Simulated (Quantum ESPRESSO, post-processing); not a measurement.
# 1T-CaBr2, 1 layer: cutoff convergence, part 3 of 3

Wanted: the cheapest sound input for 1T-CaBr2, 1 layer, from a series that sets result against time.

Quantum ESPRESSO 7.5; plane-wave DFT, PBE, SPMS norm-conserving pseudopotentials.

So far. Step 5 (Ground state: ecutwfc 51 Ry, ecutrho 204 Ry): Counted from each run's own zero (the valence top), the vacuum level differs from the first run's by +0 meV. Step 6 (SCF with pw.x: ecutwfc 42 Ry, ecutrho 168 Ry): Counted from each run's own zero (the valence top), the vacuum level differs from the first run's by -2 meV.

## (7) SCF with pw.x: ecutwfc 33 Ry, ecutrho 132 Ry (continued)

The program's own clock; routines nest. Time by routine:

| routine | wall time (s) | calls |
| --- | --- | --- |
| PWSCF | 13.78 | 1 |
| electrons | 12.89 | 1 |
| c_bands | 8.3 | 19 |
| cegterg | 6.98 | 76 |
| h_psi | 5.88 | 706 |
| vloc_psi | 4.99 | 706 |
| fftw | 4.96 | 10160 |
| mix_rho | 3.05 | 19 |
| ffts | 1.31 | 1822 |
| sum_band | 0.87 | 19 |
| init_run | 0.74 | 1 |
| v_of_rho | 0.52 | 19 |
| calbec | 0.51 | 722 |
| h_psi:calbec | 0.49 | 706 |

Counted from each run's own zero (the valence top), the vacuum level differs from the first run's by +1 meV.

## (8) SCF with pw.x: ecutwfc 27 Ry, ecutrho 108 Ry

Contents of c6.in:

```
&control
  prefix = 'c6'
  outdir = './out'
  pseudo_dir = './pseudo'
  calculation = 'scf'
  tprnfor = .true.
/
&system
  ibrav = 0
  nat = 3
  ntyp = 2
  ecutwfc = 27
  ecutrho = 108
  occupations = 'smearing'
  smearing = 'fd'
  degauss = 0.004
  assume_isolated = 'esm'
  esm_bc = 'bc1'
/
&electrons
  conv_thr = 1e-07
  mixing_beta = 0.4
  electron_maxstep = 120
  mixing_mode = 'local-TF'
/
ATOMIC_SPECIES
  Br  79.9040  35_Br_7_2.1_2.2_pbe_n_v1.0.upf
  Ca  40.0780  20_Ca_10_2.3_2.7_pbe_n_v1.0.upf
CELL_PARAMETERS angstrom
  4.27000000000000 0.00000000000000 0.00000000000000
  -2.13500000000000 3.69792847415955 0.00000000000000
  0.00000000000000 0.00000000000000 20.02392504316272
ATOMIC_POSITIONS crystal
  Br  0.666666666667 0.333333333333 -0.075507799711
  Ca  0.000000000000 0.000000000000 0.000000000000
  Br  0.333333333333 0.666666666667 0.075507799711
K_POINTS automatic
  6 6 1 0 0 0
```

Command:

```console
> OMP_NUM_THREADS=1 mpirun -n 4 pw.x -nk 2 -in c6.in > c6.out
```

What it wrote:

```text
[banner, memory and clock lines left out]
Program PWSCF v.7.5 starts
[...]
Message from routine setup:
[...]
number of electrons       =        24.00
     number of Kohn-Sham states=           16
     kinetic-energy cutoff     =      27.0000  Ry
     charge density cutoff     =     108.0000  Ry
[...]
number of k points=     7  Fermi-Dirac smearing, width (Ry)=  0.0040
[...]
Dense  grid:    40511 G-vectors     FFT dimensions: (  27,  27, 125)
[...]
negative rho (up, down):  3.086E-04 0.000E+00
     Starting wfcs are   13 randomized atomic wfcs +    3 random wfcs
[...]
negative rho (up, down):  9.943E-07 0.000E+00
[...]
estimated scf accuracy    <       0.05018300 Ry
[...]
estimated scf accuracy    <       0.03201155 Ry
[...]
estimated scf accuracy    <       0.00356121 Ry
[...]
estimated scf accuracy    <       0.00175524 Ry
[...]
estimated scf accuracy    <       0.00085347 Ry
[...]
estimated scf accuracy    <       0.00036932 Ry
[...]
negative rho (up, down):  8.695E-04 0.000E+00
[...]
estimated scf accuracy    <       0.00024040 Ry
[...]
negative rho (up, down):  5.274E-04 0.000E+00
[...]
estimated scf accuracy    <       0.00010012 Ry
[...]
negative rho (up, down):  5.496E-04 0.000E+00
[...]
estimated scf accuracy    <       0.00005025 Ry
[...]
negative rho (up, down):  2.042E-04 0.000E+00
[...]
estimated scf accuracy    <       0.00001466 Ry
[...]
negative rho (up, down):  7.779E-05 0.000E+00
[...]
estimated scf accuracy    <       0.00000130 Ry
[...]
negative rho (up, down):  3.999E-05 0.000E+00
[...]
estimated scf accuracy    <       0.00000057 Ry
[...]
negative rho (up, down):  2.890E-05 0.000E+00
[...]
estimated scf accuracy    <       0.00000020 Ry
[...]
the Fermi energy is    -5.5872 ev
!    total energy              =    -140.60235464 Ry
     estimated scf accuracy    <       0.00000005 Ry
     smearing contrib. (-TS)   =       0.00000000 Ry
     internal energy E=F+TS    =    -140.60235464 Ry
[...]
one-electron contribution =     317.02739145 Ry
     hartree contribution      =    -160.28160575 Ry
     xc contribution           =     -35.27374311 Ry
     ewald contribution        =    -262.07439724 Ry
     convergence has been achieved in  14 iterations
[...]
Total force =     0.012865     Total SCF correction =     0.000570
[...]
```

Elapsed: 9.1 s, on 4 MPI ranks of Intel Xeon Platinum 8488C (Sapphire Rapids), shared host; peak memory 0.27 GiB; 35 s of CPU time.

Numbers from this step:

```
free energy                                                    : -1912.9925 eV
Fermi energy                                                   : -5.587 eV
valence top, on the run's zero                                 : -7.578 eV
conduction bottom, on the run's zero                           : -2.519 eV
gap by band count                                              : 5.059 eV
vacuum line at the lower end of the cell, over the valence top : 7.578 eV
vacuum line at the upper end of the cell, over the valence top : 7.578 eV
```

The program's own clock; routines nest. Time by routine:

| routine | wall time (s) | calls |
| --- | --- | --- |
| PWSCF | 8.31 | 1 |
| electrons | 7.93 | 1 |
| c_bands | 5.42 | 15 |
| cegterg | 4.7 | 60 |
| h_psi | 3.93 | 654 |
| fftw | 3.56 | 8082 |
| vloc_psi | 3.41 | 654 |
| mix_rho | 1.62 | 15 |
| ffts | 0.8 | 1308 |
| sum_band | 0.58 | 15 |
| calbec | 0.31 | 670 |
| h_psi:calbec | 0.3 | 654 |
| v_of_rho | 0.28 | 15 |
| init_run | 0.25 | 1 |

Counted from each run's own zero (the valence top), the vacuum level differs from the first run's by +25 meV.

## (9) The series side by side

All levels:

| level | vacuum level over the valence top (eV) | its change from the first (meV) | energy from the first (meV an atom) | SCF iterations | wall time (s) | peak memory (GiB) | CPU time (s) |
| --- | --- | --- | --- | --- | --- | --- | --- |
| ecutwfc 90 Ry, ecutrho 360 Ry | 7.553 | 0 | 0 | 20 | 103.8 | 0.71 | 413.7 |
| ecutwfc 75 Ry, ecutrho 300 Ry | 7.552 | -0.9143 | 0.1465 | 20 | 80.9 | 0.58 | 322.4 |
| ecutwfc 60 Ry, ecutrho 240 Ry | 7.551 | -1.42 | 0.23 | 18 | 43.41 | 0.47 | 172.6 |
| ecutwfc 51 Ry, ecutrho 204 Ry | 7.553 | 0.195 | 0.3551 | 15 | 34.67 | 0.41 | 137.7 |
| ecutwfc 42 Ry, ecutrho 168 Ry | 7.551 | -1.54 | 0.4114 | 16 | 20.28 | 0.35 | 80.12 |
| ecutwfc 33 Ry, ecutrho 132 Ry | 7.554 | 1.284 | -0.7387 | 18 | 14.53 | 0.29 | 57.06 |
| ecutwfc 27 Ry, ecutrho 108 Ry | 7.578 | 25.17 | -14.24 | 14 | 9.12 | 0.27 | 35.18 |

## (10) Outcome

| Property | Result |
| --- | --- |
| vacuum level over the valence top, ecutwfc 90 Ry, ecutrho 360 Ry | 7.553 eV |
| cheapest step of the main series that, with all steps before it, keeps the vacuum level within 20 meV of the first | ecutwfc 33 Ry, ecutrho 132 Ry: +1 meV, 57 s of CPU time against 6.9 min |
| setting with the largest shift of the level | ecutwfc 27 Ry, ecutrho 108 Ry: +25 meV |

What this shows: The cheapest step of the main series that, with all steps before it, keeps the vacuum level within 20 meV of the first is ecutwfc 33 Ry, ecutrho 132 Ry: +1 meV, 57 s of CPU time against 6.9 min. Over the series the energy moves by up to 14.2 meV an atom and the vacuum level by up to 25 meV. The times come from a shared host and are rough. Peak memory is sampled during the run and can miss the peak. The geometry is as built, not relaxed.

[Logs are printed without paths, hosts, clocks, repeated set-up lines and the standing remarks that a program may print on its own settings, such as how far it seeks lower states.]

[Hosts, paths, dates, database ids (printed as entryN), source tags and the programs' standing remarks are cut or masked in the printed files.]

[Maps of the electrostatic potential energy from the unnamed code leave out the sawtooth potential of an applied field or a dipole correction, so their vacuum need not be flat; planar profiles and work functions include it.]
